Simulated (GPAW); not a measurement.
## W2N(OH)2 MXene monolayer: dipole along the normal against field, fitted and tested on a withheld row

System: W2N(OH)2 MXene monolayer, 2 H, 2 O, 2 W and 1 N in the cell. Cell as run: a = 2.786, b = 2.786, c = 23.901 Å, angles 90.0, 90.0, 120.0°, 7 atoms. From the study “Screening of a field by W2N(OH)2 MXene monolayer”.

Method: GPAW, PAW setups; layer in a repeated cell with vacuum, relaxation of atoms and in-plane cell; induced dipole against applied field (GPAW 26.7.0). Settings shared by all rows: cutoff 500 eV. The cell holds an odd number of electrons, so without spin polarisation it must come out metallic and without a moment, whatever its true state. The layer's cell and atoms come from the relaxation; spin-orbit coupling and temperature are left out.

The table, with one value held back:

| field (V/Å) | dipole along the normal (e·Å) |
| --- | --- |
| -0.2 | -0.0983 |
| -0.1 | -0.0491 |
| -0.05 | -0.0245 |
| 0 | 0.0009 |
| 0.05 | ? |
| 0.1 | 0.0491 |
| 0.2 | 0.0983 |
| 0.3 | 0.1479 |

**Question.** What dipole along the normal should the row at field = 0.05 V/Å hold? Fit a suitable law to the other rows.

**Law.** In a weak field the induced dipole is proportional to the field, so the points should lie on a straight line whose intercept is the permanent dipole. In symbols, p = c0 + c1 F, with dipole along the normal in e·Å.

**Fit.** Least squares on 7 rows: the means are 0.0357143 for F and 0.0177571 for the value; the sums about the means are Sxx = 0.183571 and Sxy = 0.0902957. So c1 = Sxy/Sxx = 0.491883 and c0 = 0.0177571 − c1 × 0.0357143 = 1.8988e-4.

| field (V/Å) | computed | fit | computed − fit |
| --- | --- | --- | --- |
| -0.2 | -0.0983 | -0.09819 | -0.00011 |
| -0.1 | -0.0491 | -0.04900 | -0.00010 |
| -0.05 | -0.0245 | -0.02440 | -0.00010 |
| 0 | 0.0009 | 0.00019 | 0.00071 |
| 0.1 | 0.0491 | 0.04938 | -0.00028 |
| 0.2 | 0.0983 | 0.09857 | -0.00027 |
| 0.3 | 0.1479 | 0.14775 | 0.00015 |

The slope, 0.492 e Å²/V, is the response of the cell; times 14.40 eV Å it is a polarisability volume α of 7.08 Å³. Over the cell's area of 6.721 Å², 4πα/A = 13.2 Å, which in a slab model is d (1 − 1/ε).

**Prediction.** At field = 0.05 V/Å the law predicts 0.02478 e·Å. The computed value is 0.0245 e·Å, 0.00028 below the prediction. The row lies between fitted rows, so this is an interpolation. The miss is about equal to the rms residual of the fit, 0.00032.

Wall times in the study that this comes from, which may hold more runs than are used here (GPAW, whole script, PBE, H2W2NO2, 7 atoms, k-mesh 12×12, cutoff 500 eV): 8 runs, 52 s to 5.9 min each, on 1 thread of Intel Xeon Platinum 8375C at 2.90GHz (Ice Lake), shared host.

[Hosts, paths, dates, database ids (printed as entryN), source tags and the programs' standing remarks are cut or masked in the printed files.]
